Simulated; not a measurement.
# Dielectric response of RbCl (001) films, part 5 of 6

Aim: the electronic and static ε of rocksalt RbCl (001) from films of several thicknesses in a field.

Plane-wave DFT, PBE, built-in PAW (the session's first sound run).

So far. Step 23 (Response with the atoms held, 16 atoms, units 8): The induced dipole is that of a conductor 15.35 Å thick. Step 24 (Field on, atoms free, 16 atoms, units 8, field 0.05 V/Å): The dipole is 0.141 e·Å, and the gap on the mesh 4.645 eV.

### 25. Field on, atoms free, 16 atoms, units 8, field -0.05 V/Å

The opposite sign, again from the field-free geometry; the difference of the two cancels what relaxes without a field.

input.yaml reads:

```yaml
crystal:
  lattice:
    - [4.65276262, 0.0, 0.0]
    - [0.0, 4.65276262, 0.0]
    - [0.0, 0.0, 41.03]
  atoms:
    - { symbol: Rb, position: [0.5, 0.5, 0.2133769456] }
    - { symbol: Cl, position: [0.0, 0.0, 0.2128752669] }
    - { symbol: Rb, position: [0.0, 0.0, 0.2945377499] }
    - { symbol: Cl, position: [0.5, 0.5, 0.2945614972] }
    - { symbol: Rb, position: [0.5, 0.5, 0.3767770192] }
    - { symbol: Cl, position: [0.0, 0.0, 0.3767870569] }
    - { symbol: Rb, position: [0.0, 0.0, 0.4589289822] }
    - { symbol: Cl, position: [0.5, 0.5, 0.4589175513] }
    - { symbol: Rb, position: [0.5, 0.5, 0.5410710193] }
    - { symbol: Cl, position: [0.0, 0.0, 0.541082449] }
    - { symbol: Rb, position: [0.0, 0.0, 0.6232229813] }
    - { symbol: Cl, position: [0.5, 0.5, 0.6232129445] }
    - { symbol: Rb, position: [0.5, 0.5, 0.7054622504] }
    - { symbol: Cl, position: [0.0, 0.0, 0.7054385014] }
    - { symbol: Rb, position: [0.0, 0.0, 0.7866230542] }
    - { symbol: Cl, position: [0.5, 0.5, 0.7871247307] }
kpoints:
  mp_grid: { grid: [6, 6, 1] }
hamiltonian:
  xc: pbe
scf:
  occupations: { method: fixed }
  convergence: { dr2_threshold: 1.0e-10 }
efield:
  axis: 3
  dipole_correction: true
  ramp_position: 0.97
  ramp_width: 0.06
  amplitude: -0.05
relax:
  f_tol: 0.0006
  max_steps: 70
output:
  write_potential: true
  write_density: true
  volumetric_format: npy
```

Launch:

```sh
$ dft run input.yaml --threads 4 --pin off --max-ram 8192MiB --backend cpu --events-out ev --progress --plain --runs-dir out
```

Numbers of over 12 decimals in the logs are rounded to 6 here.

Output:

```text
[...]
Crystal: 16 atoms, lattice volume = 888.226 Å³
Basis set: ecut = 420 eV, 17297 PW (Γ), exchange–correlation on 64×64×576 points (8 copies of the dense FFT grid, shifted against one another)
Bands: 80, of which v1, the nominal top of the filled ones, is band 64 counted from 1 (63 counted from 0)
Symmetry: 8 space group operations
k-points: 10 of 36
[...]
- { symbol: Cl, position: [0.5, 0.5, 0.459053] }
    - { symbol: Rb, position: [0.5, 0.5, 0.540938] }
    - { symbol: Cl, position: [0, 0.0, 0.541214] }
    - { symbol: Rb, position: [0, 0.0, 0.623079] }
    - { symbol: Cl, position: [0.5, 0.5, 0.623363] }
    - { symbol: Rb, position: [0.5, 0.5, 0.705361] }
    - { symbol: Cl, position: [0, 0.0, 0.705542] }
    - { symbol: Rb, position: [0, 0.0, 0.786415] }
    - { symbol: Cl, position: [0.5, 0.5, 0.787364] }
[key lines of the parts left out:]
SCF converged after 7 iterations
Free energy (F): -34805.810947 eV
Fermi energy:    -1.348988 eV
Dipole field:    D = -0.028798 V/Å  (p = -0.141360 e·Å, saw-weighted, corrected)
```

Elapsed: 60 s, on 4 threads of Arm Neoverse V1, shared host; peak memory 1.7 GiB; 3.9 min of CPU time.

The relaxation took 3 steps and lowered the energy by 0.0012 eV; the largest force on the free atoms ends at 4.5e-4 eV/Å.

The dipole is -0.141 e·Å, and the gap on the mesh 4.645 eV.

### 26. Response with the atoms relaxed, 16 atoms, units 8

This step: plane-wave DFT, PBE, built-in PAW; response to a field along the normal, atoms relaxed.

Local field over the applied field, running mean. From the potentials at -0.05 and 0.05 V/Å; running mean over 3.29 Å, taken twice. Local field over applied field against z:

```
z (Å)  local field over applied field
    4                           0.901
    6                           0.794
    8                           0.226
   10                          0.0653
   12                           0.212
   14                           0.178
   16                           0.144
   18                           0.155
   20                           0.161
   22                           0.159
   24                           0.148
   26                           0.150
   28                           0.201
   30                           0.135
   32                          0.0143
   34                           0.494
   36                           0.959
```

The induced dipole is that of a conductor 23.63 Å thick.

### 27. Electronic ε from the series

This step: plane-wave DFT, PBE, built-in PAW; permittivity from the thickness series, atoms held.

Each added layer adds t(1 − 1/ε) to the dipole term, so the slope against thickness gives ε without a choice of where the film ends.

Numbers from this step:

```yaml
slope: 0.5648
intercept_of_the_fit: 2.045 Å
eps_of_the_interior: 2.298
```

Table of equivalent conductor thickness by distance between the outer atoms:

```
distance between the outer atoms (Å)  equivalent conductor thickness (Å)
                                6.71                                5.83
                               13.45                                9.64
                               23.56                                15.4
```

By hand, from the thinnest and the thickest film: slope = (15.351 − 5.833) / (23.561 − 6.709) = 0.565, so ε = 1/(1 − 0.565) = 2.30.

### 28. Static ε from the series

This step: plane-wave DFT, PBE, built-in PAW; permittivity from the thickness series, atoms relaxed.

The same fit for the relaxed films. The nearer its slope lies to 1, the more ε hangs on small errors.

This step gave:

```
slope                : 0.8373
intercept of the fit : 3.893 Å
ε of the interior    : 6.146
```

Equivalent conductor thickness against distance between the outer atoms:

```
distance between the outer atoms (Å)  equivalent conductor thickness (Å)
                                6.71                                9.53
                               13.45                                15.1
                               23.56                                23.6
```

By hand, from the thinnest and the thickest film: slope = (23.632 − 9.527) / (23.562 − 6.710) = 0.837, so ε = 1/(1 − 0.837) = 6.13. One nm of such a film has the capacitance of 3.9/6.13 = 0.64 nm of SiO₂ (its equivalent oxide thickness).

### 29. The bulk crystal

This step: plane-wave DFT, PBE, built-in PAW.

System of this step: rocksalt RbCl. The structure is cubic, space group Fm-3m (No. 225). Conventional cell: a = 6.580 Å, b = 6.580 Å, c = 6.580 Å, α = 90.00°, β = 90.00°, γ = 90.00°. Nearest to Rb lie 6 Cl at 3.29 Å. Nearest to Cl lie 6 Rb at 3.29 Å. Farther neighbours and most contacts between anions are not listed.

Band edges are better read in the bulk than in a thin slab, where confinement and surface states shift them. The bulk run gives them against its mean potential.

input.yaml reads:

```yaml
crystal:
  lattice:
    - [0.0, 3.29, 3.29]
    - [3.29, 0.0, 3.29]
    - [3.29, 3.29, 0.0]
  atoms:
    - { symbol: Rb, position: [0.0, 0.0, 0.0] }
    - { symbol: Cl, position: [0.5, 0.5, 0.5] }
kpoints:
  mp_grid: { grid: [8, 8, 8] }
  band_path: { path: [VBM, CBM], npoints: 1 }
hamiltonian:
  xc: pbe
scf:
  occupations: { method: fixed }
  convergence: { dr2_threshold: 1.0e-09 }
output:
  eigenvalues: true
checkpoint:
  write: bulk.run
  compress: false
  write_wavefunctions: false
```

Output:

```text
[...]
Crystal: 2 atoms, lattice volume = 71.223 Å³
Basis set: ecut = 420 eV, 1411 PW (Γ)
Bands: 12, of which v1, the nominal top of the filled ones, is band 8 counted from 1 (7 counted from 0)
Symmetry: 48 space group operations
[...]
k-points: 29 of 512
[...]
SCF iter   1: F=—  HF=-4350.754736 eV  |F-HF|=—  |Δ(HF+E_count)|=         —  Δρ=2.79e-4  dr2=9.04e-5  ethr=1.77e-3  ⟨swp⟩=6.3  Hψ=1997  notcnv=0  defer=56
[...]
SCF iter   6: F=-4350.754951 eV  HF=-4350.754951 eV  |F-HF|=1.16e-10  |Δ(HF+E_count)|=   6.10e-9  Δρ=1.76e-7  dr2=1.57e-11  ethr=6.25e-12  ⟨swp⟩=6.9  Hψ=1603  notcnv=0
SCF 1 converged in 6 iterations: F = -4350.754951 eV  dr2 = 1.57e-11
[...]
SCF converged after 6 iterations
Free energy (F): -4350.754951 eV
[...]
Internal energy: -4350.754951 eV  (E = F + TS)
E sigma→0 (E₀):  -4350.754951 eV
Fermi energy:    1.005230 eV
[...]
--- Band table (eV; the first three rows and the last of 29) ---
  k-point 0: bands = [... 4 lower, -6.9618, 1.0052, 1.0052, 1.0052, 6.0080, 8.9906, 8.9906, 8.9906]
  k-point 1: bands = [... 4 lower, -6.9578, 0.8510, 0.9527, 0.9527, 6.3706, 8.8740, 9.1850, 9.1850]
  k-point 2: bands = [... 4 lower, -6.9484, 0.5272, 0.8306, 0.8306, 7.2707, 8.7685, 9.7462, 9.7462]
  k-point 28: bands = [... 4 lower, -6.9499, 0.5652, 0.7685, 0.7685, 8.6730, 8.6730, 10.3389, 10.3705]
```

It took 0.88 s on 4 threads; peak memory 0.3 GiB; 2.8 s of CPU time.

This step gave:

```
gap on the k-mesh                  : 5.003 eV
gap along the path                 : 5.003 eV
smallest direct gap along the path : 5.003 eV
gap, the smaller of path and mesh  : 5.003 eV
```

The gap is 5.00 eV.

### 30. Band edges against the vacuum, levels PBE

This step: plane-wave DFT, PBE, built-in PAW; band edges against the vacuum, bulk levels by PBE.

System of this step: RbCl (001), 8 units. The cell holds 16 atoms: 8 Rb and 8 Cl. Cell: a = 4.653 Å, b = 4.653 Å, c = 41.030 Å, α = 90.0°, β = 90.0°, γ = 90.0°. It derives from RbCl (rocksalt RbCl). Vacuum lies along c.

The averaged potential in the middle of the thickest slab ties the bulk's levels to the vacuum level.

align.yaml reads:

```yaml
surface:
  bulk: { run: bulk.run }
  slab: { run: end8.run, axis: 3 }
  face: plus
  period: 3.29
```

Launch:

```sh
$ dft align-bands align.yaml -- --threads 4 --pin off
```

Output:

```text
plus face
ionisation energy 6.001 eV
electron affinity 0.998 eV
  bulk: levels by pbe on the potential of pbe; from 18.87 to 22.16 Å its average varies by 0.3654 eV and climbs by -0.0000; the bulk's density to 2.45 % (its layers are strained against the bulk's: take a thicker slab or side, or run the bulk at their strain)
  vacuum: slopes by 0.0000 eV/Å; line-up 5.4248 eV
  the slab's own level stands -0.011 eV from the bulk's
  of the slab's run: its band edges are its mesh's, and a band can turn off it. A run with kpoints.band_path: { path: [VBM, CBM], npoints: 1 } finds the zone's; about 20.515 Å the layers repeat after 3.3708 Å and not after the period of 3.2900 Å: give that distance, and run the bulk at this side's strain, or take a thicker slab or side; the potential's macroscopic average varies by 0.3654 eV from 18.870 to 22.160 Å, more than 0.03 eV: the crystal is too thin there to have an interior, or the window reaches out of it, or the period is not the layers'
```

The job ended after 0.06 s (4 threads).

This step gave:

```yaml
ionisation_energy: 6.001 eV
electron_affinity: 0.9985 eV
slab_level_shift: -0.01102 eV
```

Check by hand: ionisation energy less affinity, 6.00 − (1.00) = 5.00 eV, is the bulk gap at this level.

The program warns that the averaged potential varies by 0.37 eV in the slab's middle, which these edges carry as an error.

### 31. The bulk with HSE06, k-mesh 6×6×6

This step: plane-wave DFT, HSE06, built-in PAW.

System of this step: rocksalt RbCl. The structure is cubic, space group Fm-3m (No. 225). The conventional cell has a = 6.580 Å, b = 6.580 Å, c = 6.580 Å, α = 90.00°, β = 90.00°, γ = 90.00°. Nearest to Rb lie 6 Cl at 3.29 Å. Nearest to Cl lie 6 Rb at 3.29 Å. Farther neighbours and most contacts between anions are not listed.

A hybrid functional removes part of the gap error, and is affordable in the small bulk cell.

input.yaml, the sections that differ from step 29:

```yaml
kpoints:
  mp_grid: { grid: [6, 6, 6] }
hamiltonian:
  xc: hse06
scf:
  occupations: { method: fixed }
  convergence: { dr2_threshold: 1.0e-08 }
checkpoint:
  write: bulk-hse.run
  compress: false
  write_wavefunctions: false
# crystal, output: as in step 29
```

Launch:

```sh
$ dft run input.yaml --threads 4 --pin off --max-ram 8192MiB --backend cpu --events-out ev --progress --plain --runs-dir out
```

Output:

```text
[...]
davidson cushion auto → on  (no smearing: the cushion is to keep the highest requested band from converging to the state above it; pin scf.eigensolver.cushion to override)
Crystal: 2 atoms, lattice volume = 71.223 Å³
Basis set: ecut = 420 eV, 1411 PW (Γ)
Bands: 12, of which v1, the nominal top of the filled ones, is band 8 counted from 1 (7 counted from 0)
Symmetry: 48 space group operations
[...]
k-points: 16 of 216
[...]
SCF iter   1: F=—  HF=-4350.754103 eV  |F-HF|=—  |Δ(HF+E_count)|=         —  Δρ=1.01e-3  dr2=8.11e-4  ethr=1.77e-3  ⟨swp⟩=2.0  Hψ=1461  notcnv=0
[...]
SCF iter   2: F=-4350.753848 eV  HF=-4350.753857 eV  |F-HF|=9.19e-6  |Δ(HF+E_count)|=   2.46e-4  Δρ=2.33e-4  dr2=3.13e-5  ethr=2.07e-7  ⟨swp⟩=3.4  Hψ=1126  notcnv=0  defer=3
SCF 1 stopped early in 2 iterations: F = -4350.753848 eV  dr2 = 3.13e-5
[...]
Exchange kernel: α = 0.2500, screened, ω = 0.2079 Å⁻¹, Wigner–Seitz truncation, v(0) = 1046.9087 eV·Å³, q-mesh 6×6×6, nearest image of the exchange supercell L = 27.92 Å, pair-density grid 18×18×18, without the augmentation charges, whose exchange is taken in its separable form by FFT convolution over the k-point mesh (sized by the pseudopotential files, 27×27×27 at the most), smooth part of the exact exchange by density-matrix convolution
Frozen-core exchange: fock
SCF iter   1: F=—  HF=-4354.019070 eV  |F-HF|=—  |Δ(HF+E_count)|=         —  Δρ=2.20e-3  dr2=3.08e-3  ethr=1.96e-6  ⟨swp⟩=7.4  Hψ=1029  notcnv=0
[...]
SCF iter   4: F=-4354.019660 eV  HF=-4354.019660 eV  |F-HF|=2.61e-7  |Δ(HF+E_count)|=   3.15e-5  Δρ=3.18e-5  dr2=1.47e-6  ethr=7.05e-7  ⟨swp⟩=3.0  Hψ=531  notcnv=0
SCF 2 stopped early in 4 iterations: F = -4354.019660 eV  dr2 = 1.47e-6
hybrid outer 1: dexx = +1.672e-3 eV, tail = 4.83e-6 eV
[...]
Frozen-core exchange: fock
SCF iter   1: F=—  HF=-4354.019665 eV  |F-HF|=—  |Δ(HF+E_count)|=         —  Δρ=2.32e-5  dr2=6.49e-7  ethr=1.51e-7  ⟨swp⟩=3.3  Hψ=486  notcnv=0
[...]
SCF iter   3: F=-4354.019665 eV  HF=-4354.019665 eV  |F-HF|=3.42e-9  |Δ(HF+E_count)|=   1.17e-7  Δρ=2.82e-6  dr2=6.88e-9  ethr=5.64e-11  ⟨swp⟩=5.0  Hψ=707  notcnv=0  defer=8
SCF 3 converged in 3 iterations: F = -4354.019665 eV  dr2 = 6.88e-9
hybrid outer 2: dexx = +1.409e-7 eV, tail = 1.45e-8 eV, Δε = 1.05e-3 eV (about 6.77e-5 eV left of the loop's levels)
hybrid SCF converged: 2 outer / 7 inner (+2 warm-up), last move |dexx| = 1.41e-7 eV, tail = 1.45e-8 eV
[...]
Free energy (F): -4354.019665 eV
Frozen-core exchange: fock
[...]
Internal energy: -4354.019665 eV  (E = F + TS)
E sigma→0 (E₀):  -4354.019665 eV
Fermi energy:    0.021717 eV
[...]
--- Band table (eV; the first three rows and the last of 16) ---
  k-point 0: bands = [... 4 lower, -8.3531, 0.0217, 0.0217, 0.0217, 6.3206, 9.4246, 9.4246, 9.4246]
  k-point 1: bands = [... 4 lower, -8.3445, -0.2331, -0.0701, -0.0701, 6.9495, 9.2180, 9.7842, 9.7842]
  k-point 2: bands = [... 4 lower, -8.3277, -0.6697, -0.2451, -0.2451, 8.3082, 9.1932, 10.7838, 10.7838]
  k-point 15: bands = [... 4 lower, -8.3674, -0.3506, -0.2728, -0.1619, 8.2413, 9.9505, 10.3114, 11.4202]
```

Elapsed: 8.2 s, on 4 threads; peak memory 1.6 GiB.

Numbers from this step:

- gap on the k-mesh: 6.299 eV

The gap is 6.30 eV.

### 32. Band edges against the vacuum, levels HSE06

This step: plane-wave DFT, PBE, built-in PAW; band edges against the vacuum, bulk levels by HSE06.

System of this step: RbCl (001), 8 units. The cell holds 16 atoms: 8 Rb and 8 Cl. Its edges and angles: a = 4.653 Å, b = 4.653 Å, c = 41.030 Å, α = 90.0°, β = 90.0°, γ = 90.0°. It derives from RbCl (rocksalt RbCl). Vacuum lies along c.

The same line-up with the hybrid's levels.

align.yaml reads:

```yaml
surface:
  bulk: { run: bulk.run, levels_from: { run: bulk-hse.run } }
  slab: { run: end8.run, axis: 3 }
  face: plus
  period: 3.29
```

Launch:

```sh
$ dft align-bands align.yaml -- --threads 4 --pin off
```

Output:

```text
plus face
ionisation energy 6.985 eV
electron affinity 0.686 eV
  bulk: levels by hse06 on the potential of pbe; from 18.87 to 22.16 Å its average varies by 0.3654 eV and climbs by -0.0000; the bulk's density to 2.45 % (its layers are strained against the bulk's: take a thicker slab or side, or run the bulk at their strain)
  vacuum: slopes by 0.0000 eV/Å; line-up 5.4248 eV
  of the bulk's run: of the levels' run: its band edges are its mesh's, and a band can turn off it. A run with kpoints.band_path: { path: [VBM, CBM], npoints: 1 } finds the zone's; its band edges are of a coarser mesh than the slab's or the interface's, whose density can shift them: a run under levels_from is taken as it is
[...]
```

The job ended after 0.08 s (4 threads).

This step gave:

```
ionisation energy : 6.985 eV
electron affinity : 0.6859 eV
```

Check by hand: ionisation energy less affinity, 6.98 − (0.69) = 6.30 eV, is the bulk gap at this level.

The program warns that the averaged potential varies by 0.37 eV in the slab's middle, which these edges carry as an error.

(Continued in part 6 of 6.)

[Logs are printed without paths, hosts, clocks, repeated set-up lines and the standing remarks that a program may print on its own settings, such as how far it seeks lower states.]

[Hosts, paths, dates, database ids (printed as entryN), source tags and the programs' standing remarks are cut or masked in the printed files.]

[Maps of the electrostatic potential energy from the program leave out the sawtooth potential of an applied field or a dipole correction, so their vacuum need not be flat; planar profiles and work functions include it.]
